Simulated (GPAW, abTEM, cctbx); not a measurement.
## Na3Sc: the scripts behind a bonding study

Short scripts, each with its output. The cell comes from substitution in a known structure type and wasn't matched to any measured phase.

### 1. Build the all-electron density and subtract free atoms

```text
cell
1.0
     0.000000000    0.000000000    5.749080540
     7.178823370    0.000000000    0.000000000
    -3.589411690    6.217043410    0.000000000
Sc Na
2 6
Direct
0.750000000 0.333333330 0.666666670
0.250000000 0.666666670 0.333333330
0.750000000 0.831142870 0.662285750
0.750000000 0.337714250 0.168857130
0.750000000 0.831142870 0.168857130
0.250000000 0.168857130 0.831142870
0.250000000 0.662285750 0.831142870
0.250000000 0.168857130 0.337714250
```

```python
import numpy as np
from ase.io import read
from ase.units import Bohr
from gpaw import GPAW, PW, FermiDirac
from gpaw.calculator import GPAW as OldGPAW
from gpaw.mpi import serial_comm, world
from scipy.special import erfc
from scipy.spatial import cKDTree

atoms = read("cell.vasp")
atoms.calc = GPAW(mode=PW(450), xc="PBE", kpts={"size": (4, 4, 4), "gamma": True},
                 occupations=FermiDirac(0.1), maxiter=120, symmetry={"tolerance": 1e-5}, txt="scf.txt")
atoms.get_potential_energy()
rho = atoms.calc.get_all_electron_density(gridrefinement=2)
moments = atoms.get_magnetic_moments() if atoms.calc.get_number_of_spins() == 2 else np.zeros(len(atoms))
total = atoms.get_magnetic_moment() if moments.any() else 0.0
if world.rank == 0:
    free = OldGPAW(mode=PW(450), xc="PBE", txt=None, communicator=serial_comm)
    neutral = atoms.copy()
    neutral.set_initial_magnetic_moments(None)
    free.initialize(neutral)
    free.set_positions(neutral)
    drho = rho - free.get_all_electron_density(gridrefinement=2)
    # GPAW starts from confined atoms: exchange their smooth part for that of the datasets' free atoms
    h = np.stack(np.meshgrid(*[np.fft.fftfreq(n, 1 / n) for n in drho.shape], indexing="ij"), -1)
    gabs = np.linalg.norm(h @ atoms.cell.reciprocal(), axis=-1)
    tails = np.fft.fftn(free.get_pseudo_density(gridrefinement=2))
    g, form, v0 = np.linspace(0, gabs.max(), 1500), {}, 0
    for e in set(atoms.symbols):
        idx = atoms.symbols.search(e)
        d = free.setups[idx[0]].data
        r, w = d.rgd.r_g * Bohr, d.rgd.r_g**2 * d.rgd.dr_g
        j0 = np.sinc(2 * g[:, None] * r)
        smooth = sum(f * p**2 for f, p in zip(d.f_j, d.phit_jg)) + np.sqrt(4 * np.pi) * d.nct_g
        full = sum(f * p**2 for f, p in zip(d.f_j, d.phi_jg)) + np.sqrt(4 * np.pi) * d.nc_g
        phase = sum(np.exp(-2j * np.pi * h @ s) for s in atoms.get_scaled_positions()[idx])
        tails -= np.interp(gabs, g, j0 @ (smooth * w)) * phase * drho.size / atoms.get_volume()
        form[e] = j0 @ (full * w)
        v0 += 2 * np.pi / 3 * 14.3996 * (full * w * r**2).sum() * len(idx)  # V A^3
    tails *= 0.5 * erfc((gabs - 1.8) / 0.25)  # the tails differ at long wavelengths alone
    drho += np.fft.ifftn(tails).real  # crystal minus superposed spherical free atoms
    np.save("drho.npy", drho)
    dv = atoms.get_volume() / drho.size
    print("grid", drho.shape, " electrons %.3f" % (rho.sum() * dv), " moved by bonding %.3f e" % (abs(drho).sum() * dv / 2))
    pts = np.indices(drho.shape).reshape(3, -1).T / drho.shape @ atoms.cell
    shifts = (np.indices((3, 3, 3)).reshape(3, -1).T - 1) @ atoms.cell
    images = (atoms.positions[None] + shifts[:, None]).reshape(-1, 3)
    dist, idx = cKDTree(images).query(pts, k=4)
    out = drho.ravel()[dist[:, 0] > 0.5]
    print("deformation density beyond 0.5 A of the nuclei: max %.3f, min %.3f e/A^3" % (out.max(), out.min()))
    tie = dist < dist[:, :1] + 1e-4
    q = -np.bincount((idx % len(atoms))[tie], (drho.ravel()[:, None] / tie.sum(1, keepdims=True) * tie)[tie], len(atoms)) * dv
    print("atom        x       y       z   Voronoi charge  moment")
    for a, s, c, m in zip(atoms, atoms.get_scaled_positions(), q, moments):
        print("%-2s%-3d %7.4f %7.4f %7.4f %10.3f %10.2f" % (a.symbol, a.index + 1, *s, c, m))
    np.savez("free.npz", g=g, **form)
    print("mean inner potential of superposed free atoms %.3f V" % (v0 / atoms.get_volume()))
    print("total magnetic moment %.3f muB" % total)
```

```console
$ OMP_NUM_THREADS=1 mpirun -n 4 gpaw python run.py > gpaw.log
```

```text
grid (60, 72, 72)  electrons 108.000  moved by bonding 0.665 e
deformation density beyond 0.5 A of the nuclei: max 0.049, min -0.030 e/A^3
atom        x       y       z   Voronoi charge  moment
Sc1    0.7500  0.3333  0.6667      0.078       0.00
Sc2    0.2500  0.6667  0.3333      0.078       0.00
Na3    0.7500  0.8311  0.6623     -0.026       0.00
Na4    0.7500  0.3377  0.1689     -0.026       0.00
Na5    0.7500  0.8311  0.1689     -0.026       0.00
Na6    0.2500  0.1689  0.8311     -0.026       0.00
Na7    0.2500  0.6623  0.8311     -0.026       0.00
Na8    0.2500  0.1689  0.3377     -0.026       0.00
mean inner potential of superposed free atoms 8.574 V
total magnetic moment 0.000 muB
```

Time: 96 s on 4 cores of Arm Neoverse V1 (shared host), peak memory 0.99 GiB.

### 2. Fourier-transform the difference

```python
from cctbx import adptbx, crystal, miller, xray
from cctbx.eltbx import tiny_pse
import numpy as np

cs = crystal.symmetry(unit_cell=(7.1788, 7.1788, 5.7491, 90, 90, 120), space_group_symbol='Hall: -P 6c 2c')  # P6_3/mmc
atoms = [  # label, site, U (iso, or U11 U22 U33 U12 U13 U23 in A^2), occupancy
    ("Sc1", (1/3, 2/3, 0.75), 0.0000, 1),
    ("Na1", (0.83114, 0.66229, 0.75), 0.0000, 1),
]
xs = xray.structure(crystal_symmetry=cs)
for label, site, u, occ in atoms:
    u = adptbx.u_cif_as_u_star(cs.unit_cell(), u) if isinstance(u, tuple) else u
    xs.add_scatterer(xray.scatterer(label, site=site, u=u, occupancy=occ))
xs.scattering_type_registry(table="wk1995")
drho = np.load("drho.npy")
T = np.array([[0, 1, 0], [0, 0, 1], [1, 0, 0]])  # conventional axes in terms of the primitive ones
dF = np.fft.ifftn(drho) * 256.58754  # electrons a conventional cell, indexed by primitive hkl
ms = miller.build_set(cs, anomalous_flag=False, d_min=0.9).sort("resolution")
iam = ms.structure_factors_from_scatterers(xs, algorithm="direct").f_calc()
p1 = xs.expand_to_p1()
z = np.array([tiny_pse.table(sc.scattering_type).atomic_number() for sc in p1.scatterers()])
x = np.array(p1.sites_frac())
free = np.load("free.npz")
print("static structure factors of the conventional cell: F in electrons, V (Mott-Bethe) in volts")
print("   h  k  l      d  |F| table  |F| free   |F| DFT   change   |V| free  |V| DFT  change %")
for h, d, table in list(zip(ms.indices(), ms.d_spacings().data(), iam.data()))[:16]:
    df = dF[tuple(np.rint(np.linalg.solve(T, h)).astype(int))]
    phase = np.exp(2j * np.pi * x @ h)
    f = sum(np.interp(1 / d, free["g"], free[sc.scattering_type]) * p for sc, p in zip(p1.scatterers(), phase))
    fz = (z * phase).sum()
    c = 14.3996 * d * d / (np.pi * cs.unit_cell().volume())
    v0, v1 = abs(fz - f) * c, abs(fz - f - df) * c
    print("%4d%3d%3d %7.4f %9.3f %9.3f %9.3f %8.3f %9.3f %8.3f %8s" % (h + (d, abs(table), abs(f), abs(f + df), abs(f + df) - abs(f), v0, v1, "%.1f" % (100 * (v1 / v0 - 1)) if v0 > 0.02 else "-")))
```

```console
$ python run.py
```

```text
static structure factors of the conventional cell: F in electrons, V (Mott-Bethe) in volts
   h  k  l      d  |F| table  |F| free   |F| DFT   change   |V| free  |V| DFT  change %
   1  0  0  6.2170     9.953     9.996    10.109    0.113     0.725    0.647    -10.8
   1  0  1  4.2210    13.721    13.747    13.671   -0.076     0.944    0.968      2.6
   1  1  0  3.5894    15.675    15.674    15.469   -0.205     1.004    1.051      4.7
   2  0  0  3.1085    42.909    42.851    42.603   -0.249     1.920    1.963      2.2
   0  0  2  2.8746    83.993    83.817    83.477   -0.340     3.570    3.620      1.4
   2  0  1  2.7344    71.614    71.432    71.253   -0.179     2.946    2.970      0.8
   1  0  2  2.6092     7.727     7.721     7.722    0.001     0.404    0.404     -0.0
   2  1  0  2.3498     5.060     5.073     5.122    0.049     0.280    0.276     -1.7
   1  1  2  2.2437    12.955    12.976    13.059    0.083     0.635    0.628     -1.2
   2  1  1  2.1751    11.912    11.932    11.982    0.050     0.559    0.555     -0.8
   2  0  2  2.1105    37.516    37.373    37.416    0.043     1.321    1.318     -0.3
   3  0  0  2.0723    12.408    12.447    12.506    0.060     0.577    0.572     -0.8
   3  0  1  1.9496     2.482     2.469     2.454   -0.015     0.079    0.080      1.3
   1  0  3  1.8313     9.699     9.753     9.776    0.022     0.417    0.416     -0.3
   2  1  2  1.8193     4.438     4.475     4.520    0.044     0.203    0.201     -1.3
   2  2  0  1.7947    69.042    68.790    68.877    0.087     2.247    2.242     -0.2
```

Time: 0.3 s on 1 core of Arm Neoverse V1 (shared host), peak memory 0.09 GiB.

### 3. Rock the beam across one reflection

```python
import abtem
import numpy as np
from ase.build import make_supercell
from ase.io import read

abtem.config.set({"dask.lazy": False, "fft": "fftw", "diagnostics.progress_bar": False})
M = [[0, 1, 1], [0, -1, 1], [1, 0, 0]]  # rows: x, y and beam direction in the primitive cell's axes
unit = make_supercell(read("cell.vasp"), M)
unit.set_cell(list(unit.cell.lengths()) + [90, 90, 90], scale_atoms=True)
unit.positions[:, 2] += 0.7186  # keeps atomic planes off the slice boundaries
unit.wrap()
slab = unit * (1, 1, 156)
print(slab.get_chemical_formula(), "| box %.2f x %.2f x %.2f A" % tuple(slab.cell.lengths()))

# change of the potential by bonding, from the DFT deformation density (Poisson's equation term by term)
drho = np.load("drho.npy")
prim = read("cell.vasp")
h = np.stack(np.meshgrid(*[np.fft.fftfreq(n, 1 / n) for n in drho.shape], indexing="ij"), -1).reshape(-1, 3).astype(int)
g2 = ((h @ prim.cell.reciprocal()) ** 2).sum(1)
keep = (g2 > 0) & (g2 < 2.5**2)
shape = (160, 277, 32)
vg = np.zeros(shape, complex)
hm = h[keep] @ np.array(M).T
move = np.exp(-2j * np.pi * hm[:, 2] * (0.7186 / unit.cell[2, 2] - 0.5 / shape[2]))  # the same shift, sampled at mid-points
vg[tuple(hm.T % np.array(shape)[:, None])] = -14.3996 / np.pi * (np.fft.fftn(drho).ravel() / drho.size)[keep] / g2[keep] * move
dV = np.fft.ifftn(vg).real * vg.size
dV = dV.reshape(160, 277, 4, 8).mean(3) * unit.cell[2, 2] / 4  # V A, projected in each slice
dV = np.tile(dV.transpose(2, 0, 1), (156, 1, 1))


def build(atoms):
    p = abtem.Potential(atoms, gpts=(160, 277), slice_thickness=[slab.cell[2, 2] / 624] * 624,
                        parametrization="lobato", projection="infinite", exit_planes=156).build()
    p.array[:] += BONDING * dV
    return p


def potentials():
    yield build(slab)  # atoms at rest


for label, BONDING in (("IAM", 0.0), ("DFT", 1.0)):
    print("=====", label)
    potential = build(slab)
    print("grid", potential.gpts, "slices", potential.num_slices)
    thickness = potential.exit_thicknesses
    h = np.array(M) @ np.linalg.solve(np.array([[0, 1, 0], [0, 0, 1], [1, 0, 0]]), [1, 1, 0])
    ix, iy = round(h[0]) * 1, round(h[1]) * 1
    gxy = h[:2] / unit.cell.lengths()[:2]
    along = gxy / np.hypot(*gxy)
    across = np.array([-along[1], along[0]])
    bragg = 500 * abtem.PlaneWave(energy=200000).wavelength * np.hypot(*gxy)
    print("Bragg angle %.3f mrad; beam tilted 37 mrad off the zone axis across the row" % bragg)
    print("dark-field intensity of 1 1 0 against tilt along the row, in Bragg angles")
    print("  t (A)" + "".join("%8.2f" % s for s in [0.2, 0.4, 0.6, 0.8, 1.0, 1.2, 1.4, 1.6, 1.8, 2.0, 2.2, 2.4, 2.6]))
    rows = []
    row = [(n * ix, n * iy) for n in range(-8, 9)]
    for s in [0.2, 0.4, 0.6, 0.8, 1.0, 1.2, 1.4, 1.6, 1.8, 2.0, 2.2, 2.4, 2.6]:
        tilt = -s * bragg * along + 37 * across
        dp = abtem.PlaneWave(energy=200000, tilt=tuple(tilt)).multislice(potential).diffraction_patterns(max_angle="valid").array
        rows.append(dp[:, dp.shape[1] // 2 + ix, dp.shape[2] // 2 + iy])
        if s == 1.0:
            cx, cy = dp.shape[1] // 2, dp.shape[2] // 2
            share = sum(dp[:, cx + i, cy + j] for i, j in row if abs(i) < cx and abs(j) < cy) / dp.sum(axis=(1, 2))
            total = dp.sum(axis=(1, 2))
    for t, a in list(zip(thickness, np.array(rows).T))[1:]:
        print("%7.1f" % t + "".join("%8.4f" % v for v in a))
    print("at the Bragg tilt, share in the row:", share[1:].round(3).tolist(), "total:", total[1:].round(3).tolist())
```

```console
$ python run.py
```

```text
Na1872Sc624 | box 7.18 x 12.43 x 896.86 A
===== IAM
grid (160, 277) slices 624
Bragg angle 3.494 mrad; beam tilted 37 mrad off the zone axis across the row
dark-field intensity of 1 1 0 against tilt along the row, in Bragg angles
  t (A)    0.20    0.40    0.60    0.80    1.00    1.20    1.40    1.60    1.80    2.00    2.20    2.40    2.60
  224.2  0.0252  0.0277  0.0298  0.0313  0.0318  0.0313  0.0298  0.0277  0.0252  0.0224  0.0195  0.0166  0.0139
  448.4  0.0745  0.0959  0.1126  0.1234  0.1295  0.1234  0.1126  0.0959  0.0745  0.0513  0.0306  0.0140  0.0036
  672.6  0.1018  0.1543  0.1875  0.2214  0.2448  0.2214  0.1875  0.1543  0.1018  0.0517  0.0218  0.0075  0.0128
  896.9  0.0674  0.1393  0.2002  0.3257  0.3855  0.3257  0.2002  0.1393  0.0674  0.0177  0.0176  0.0271  0.0245
at the Bragg tilt, share in the row: [0.9120000004768372, 0.8190000057220459, 0.7699999809265137, 0.6890000104904175] total: [0.9990000128746033, 0.9980000257492065, 0.996999979019165, 0.9959999918937683]
===== DFT
grid (160, 277) slices 624
Bragg angle 3.494 mrad; beam tilted 37 mrad off the zone axis across the row
dark-field intensity of 1 1 0 against tilt along the row, in Bragg angles
  t (A)    0.20    0.40    0.60    0.80    1.00    1.20    1.40    1.60    1.80    2.00    2.20    2.40    2.60
  224.2  0.0276  0.0304  0.0327  0.0343  0.0349  0.0343  0.0327  0.0304  0.0276  0.0246  0.0214  0.0182  0.0152
  448.4  0.0818  0.1049  0.1229  0.1347  0.1412  0.1347  0.1229  0.1049  0.0818  0.0564  0.0336  0.0152  0.0039
  672.6  0.1104  0.1672  0.2028  0.2404  0.2658  0.2404  0.2028  0.1672  0.1104  0.0561  0.0236  0.0079  0.0138
  896.9  0.0720  0.1493  0.2137  0.3503  0.4130  0.3503  0.2137  0.1493  0.0720  0.0187  0.0189  0.0287  0.0260
at the Bragg tilt, share in the row: [0.9139999747276306, 0.8199999928474426, 0.7720000147819519, 0.6940000057220459] total: [0.9990000128746033, 0.9980000257492065, 0.996999979019165, 0.9959999918937683]
```

Time: 1.9 min.

[Outputs are excerpts: Python notices, other lines and further rows are left out; steps that failed or that the build refused (PBEsol, TPSS) are not shown.]

[Logs are printed without paths, hosts, clocks, repeated set-up lines and the standing remarks that a program may print on its own settings, such as how far it seeks lower states.]
